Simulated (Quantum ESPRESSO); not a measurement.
# NH on Zr(0001), hcp start, 2x2 cell: work function, bands and core levels, part 5 of 5

Wanted: core-level shifts and unfolded surface bands for NH on Zr(0001), hcp start, 2x2 cell.

Quantum ESPRESSO 7.5; DFT, PBE, plane waves, ultrasoft GBRV pseudopotentials, scalar-relativistic.

So far, work function, upper face (eV): step 5 (planar potential and vacuum level) 3.36.

**6. Projected DOS and spectra (continued)**

Share of each shell in the spectrum's area (%), by photon energy:

```tsv
shell	21.2 eV	60 eV	250 eV	1486.7 eV	8047.8 eV
N 2s	0.0	4.9	2.1	0.4	0.2
N 2p	7.4	20.9	1.6	0.1	0.0
Zr 5s	0.1	0.7	0.7	0.7	1.8
Zr 4p	0.0	60.0	66.1	87.8	95.3
Zr 4d	91.5	12.5	29.1	10.5	2.1
```

Cross sections used, in Mb an electron:

```tsv
shell	21.2 eV	60 eV	250 eV	1486.7 eV	8047.8 eV
N 2s	-	0.42	0.044	5.8e-4	4.1e-6
N 2p	3.1	0.61	0.011	2.8e-5	3.6e-8
Zr 5s	0.033	0.028	0.0044	2.2e-4	7.7e-6
Zr 4p	-	0.21	0.038	0.0024	3.5e-5
Zr 4d	5.5	0.081	0.033	5.6e-4	1.5e-6
```

At the Fermi level the DOS is 27.19 states/eV a cell, and on the broadened curves Zr 4d holds 80 % of the total there.

**7. Bands by layer**

 It starts from the last accepted geometry of the run before, which hadn't met its force target.

The input, bands.in:

```
&control
  calculation = 'bands'
  prefix = 'pes'
  outdir = './tmp'
  pseudo_dir = './pp'
  verbosity = 'high'
  tefield = .true.
  dipfield = .true.
/
&system
  ibrav = 0
  nat = 18
  ntyp = 3
  ecutwfc = 40.0
  ecutrho = 200.0
  occupations = 'smearing'
  nbnd = 124
  smearing = 'fd'
  degauss = 0.00367
  edir = 3
  emaxpos = 0.98
  eopreg = 0.04
  eamp = 0.0
/
&electrons
  conv_thr = 1.1e-07
  mixing_beta = 0.3
  electron_maxstep = 120
  mixing_mode = 'local-TF'
  diago_full_acc = .true.
/
ATOMIC_SPECIES
H 1.0080 h_pbe_v1.4.uspp.F.UPF
N 14.0070 n_pbe_v1.2.uspp.F.UPF
Zr 91.2240 zr_pbe_v1.uspp.F.UPF
CELL_PARAMETERS angstrom
 6.460000090 0.000000000 0.000000000
 3.230000050 5.594521580 0.000000000
 0.000000000 0.000000000 24.934999580
ATOMIC_POSITIONS crystal
H 0.334623450 0.333333340 0.699464070
N 0.333792140 0.333332960 0.657635440
Zr 0.000002210 -0.000000020 0.610840550
Zr 0.499279600 0.001433720 0.611828850
Zr 0.001466480 0.499265060 0.611833030
Zr 0.499297920 0.499301580 0.611824590
Zr 0.833309350 0.333390600 0.508495420
Zr 0.333331870 0.333333340 0.508402960
Zr 0.833306170 0.833301510 0.508495480
Zr 0.333388860 0.833307890 0.508495360
Zr 0.000000000 0.000000000 0.404451570
Zr 0.500000000 0.000000000 0.404451570
Zr 0.000000000 0.500000000 0.404451570
Zr 0.500000000 0.500000000 0.404451570
Zr 0.833333330 0.333333330 0.300782030
Zr 0.333333330 0.333333330 0.300782030
Zr 0.833333330 0.833333330 0.300782030
Zr 0.333333330 0.833333330 0.300782030
K_POINTS crystal
37
 0.33333333 -0.33333333 0.00000000 1
 0.25000000 -0.37500000 0.00000000 1
 0.16666667 -0.41666667 0.00000000 1
 0.08333333 -0.45833333 0.00000000 1
 0.00000000 0.50000000 0.00000000 1
 -0.08333333 0.45833333 0.00000000 1
 ! [... 29 more points ...]
 0.25000000 0.50000000 0.00000000 1
 0.29166667 -0.41666667 0.00000000 1
```

The run is started by

```
$ OMP_NUM_THREADS=1 mpirun -n 4 pw.x -nk 4 -in bands.in > bands.out
```

The log of the run:

```text
[banner, memory and clock lines left out]
Program PWSCF v.7.5 starts

          URL

     Presently no symmetry can be used with electric field

     Atomic positions and unit cell read from directory:
     ./tmp/pes.save/

     G-vector sticks info

     bravais-lattice index     =            0
     lattice parameter (alat)  =      12.2076  a.u.
     unit-cell volume          =    6081.3702 (a.u.)^3
     number of atoms/cell      =           18
     number of atomic types    =            3
     number of electrons       =       198.00
     number of Kohn-Sham states=          124
     kinetic-energy cutoff     =      40.0000  Ry
     charge density cutoff     =     200.0000  Ry
     Exchange-correlation= SLA  PW   PBE  PBE
                           (   1   4   3   4   0   0   0)

     celldm(1)=  12.207631  celldm(2)=   0.000000  celldm(3)=   0.000000
     celldm(4)=   0.000000  celldm(5)=   0.000000  celldm(6)=   0.000000

     crystal axes: (cart. coord. in units of alat)
               a(1) = (   1.000000   0.000000   0.000000 )
               a(2) = (   0.500000   0.866025   0.000000 )
               a(3) = (   0.000000   0.000000   3.859907 )

     reciprocal axes: (cart. coord. in units 2 pi/alat)
               b(1) = (  1.000000 -0.577351  0.000000 )
               b(2) = (  0.000000  1.154701  0.000000 )
               b(3) = (  0.000000  0.000000  0.259074 )

     PseudoPot. # 1 for H  read from file:
     ./pp/h_pbe_v1.4.uspp.F.UPF
     Pseudo is Ultrasoft, Zval =  1.0
     Generated by new atomic code, or converted to UPF format
     Using radial grid of  615 points,  2 beta functions with:
                l(1) =   0
                l(2) =   0
     Q(r) pseudized with  8 coefficients,  rinner =    0.700

     PseudoPot. # 2 for N  read from file:
     ./pp/n_pbe_v1.2.uspp.F.UPF
     Pseudo is Ultrasoft + core correction, Zval =  5.0
     Generated by new atomic code, or converted to UPF format
     Using radial grid of  729 points,  4 beta functions with:
                l(1) =   0
[...]
Q(r) pseudized with  8 coefficients,  rinner =    0.900   0.900   0.900

     PseudoPot. # 3 for Zr read from file:
     ./pp/zr_pbe_v1.uspp.F.UPF
     Pseudo is Ultrasoft + core correction, Zval = 12.0
     Generated by new atomic code, or converted to UPF format
     Using radial grid of  887 points,  6 beta functions with:
[...]
l(5) =   2
                l(6) =   2
     Q(r) pseudized with  6 coefficients,  rinner =    1.200   1.200   1.200
                                                       1.200   1.200

     atomic species   valence    mass     pseudopotential
     H                 1.00     1.00800     H ( 1.00)
     N                 5.00    14.00700     N ( 1.00)
     Zr               12.00    91.22400     Zr( 1.00)

     No symmetry found

[...]
1        H      tau(   1) = (   0.5012901   0.2886750   2.6998663  )
         2        N      tau(   2) = (   0.5004586   0.2886747   2.5384116  )
         3        Zr     tau(   3) = (   0.0000022  -0.0000000   2.3577877  )
         4        Zr     tau(   4) = (   0.4999965   0.0012416   2.3616025  )
         5        Zr     tau(   5) = (   0.2510990   0.4323760   2.3616186  )
[...]
Crystallographic axes

     site n.     atom                  positions (cryst. coord.)
         1        H      tau(   1) = (  0.3346234  0.3333333  0.6994641  )
         2        N      tau(   2) = (  0.3337921  0.3333330  0.6576354  )
[...]
17        Zr     tau(  17) = (  0.8333333  0.8333333  0.3007820  )
        18        Zr     tau(  18) = (  0.3333333  0.8333333  0.3007820  )

     number of k points=    37  Fermi-Dirac smearing, width (Ry)=  0.0037
                       cart. coord. in units 2pi/alat
        k(    1) = (   0.3333333  -0.5773505   0.0000000), wk =   0.0540541
        k(    2) = (   0.2500000  -0.5773505   0.0000000), wk =   0.0540541
        k(    3) = (   0.1666667  -0.5773505   0.0000000), wk =   0.0540541
[...]
cryst. coord.
[...]
k(   36) = (   0.2500000   0.5000000   0.0000000), wk =   0.0540541
        k(   37) = (   0.2916667  -0.4166667   0.0000000), wk =   0.0540541

     Dense  grid:   290625 G-vectors     FFT dimensions: (  60,  60, 216)

     Smooth grid:   207819 G-vectors     FFT dimensions: (  50,  50, 192)

     Dynamical RAM for                 wfc:      49.16 MB

     Dynamical RAM for     wfc (w. buffer):      49.16 MB

     Dynamical RAM for           str. fact:      13.30 MB

     Dynamical RAM for           local pot:       0.00 MB

     Dynamical RAM for          nlocal pot:     118.13 MB

     Dynamical RAM for                qrad:       3.41 MB

     Dynamical RAM for          rho,v,vnew:      31.10 MB

     Dynamical RAM for           G-vectors:      18.22 MB

     Dynamical RAM for          h,s,v(r/c):       2.82 MB

     Dynamical RAM for          <psi|beta>:       0.56 MB

     Dynamical RAM for                 psi:      98.31 MB

     Dynamical RAM for                hpsi:      98.31 MB

     Dynamical RAM for                spsi:      98.31 MB

     Dynamical RAM for      wfcinit/wfcrot:      98.67 MB

     Dynamical RAM for           addusdens:     227.27 MB

     Check: negative core charge=   -0.000001

     The potential is recalculated from file :
     ./tmp/pes.save/charge-density

     negative rho (up, down):  9.666E-01 0.000E+00

     Adding external electric field

     Computed dipole along edir(3) :
        Elec. dipole         -0.7210 Ry au,         -1.8327 Debye
        Ion. dipole          -0.7204 Ry au,         -1.8310 Debye
        Dipole                0.3115 Ry au,          0.7917 Debye
        Dipole field          0.0006 Ry au,

        Potential amp.       -0.0582 Ry
        Total length         45.2355 bohr

     Starting wfcs are  213 randomized atomic wfcs

     Band Structure Calculation
     Davidson diagonalization with overlap

     Computing kpt #:     1  of    10 on this pool

     Computing kpt #:     2  of    10 on this pool

     Computing kpt #:     3  of    10 on this pool

[...]
Computing kpt #:     7  of    10 on this pool

     Computing kpt #:     8  of    10 on this pool
```

Run time: 9.8 min. Hardware: 4 MPI ranks of Arm Neoverse V2, shared host.

The run was cut off at its time limit.

**8. Results**

```
work function                                                                 : 3.36 eV (other face 4.19 eV)
Zr 4d centre of the filled part above −10 eV, from the plotted curve, layer 1 : -1.57 eV
Zr 4d centre of the filled part above −10 eV, from the plotted curve, layer 3 : -1.43 eV
```

In words: The Fermi level of NH on Zr(0001), hcp start, 2x2 cell lies 3.36 eV (other face 4.19 eV) below the vacuum. After relaxation N2 stands 1.15 Å above the top layer, bonded to 3 Zr atoms at 2.18 Å. A full set of core levels wasn't obtained in this session. The layer-resolved bands weren't obtained. At 21.2 eV the valence spectrum has its highest listed peak within 10.8 eV at 0.9 eV (Zr 4d). At 1486.7 eV the valence spectrum has its highest listed peak within 13 eV at 0.9 eV (Zr 4d), and the deeper Zr 4p line at 26.9 eV is higher still (without the spin–orbit splitting that a measurement shows). The shell named is the one with most of the intensity, cross sections included, not always the one with most states there. The slab's own atoms span 7.8 Å, so bulk bands appear as a few quantum-well levels, and states of the two faces can mix.

[Logs are printed without paths, hosts, clocks, repeated set-up lines and the standing remarks that a program may print on its own settings, such as how far it seeks lower states.]

[Hosts, paths, dates, database ids (printed as entryN), source tags and the programs' standing remarks are cut or masked in the printed files.]

[Maps of the electrostatic potential energy from the unnamed code leave out the sawtooth potential of an applied field or a dipole correction, so their vacuum need not be flat; work functions include it.]
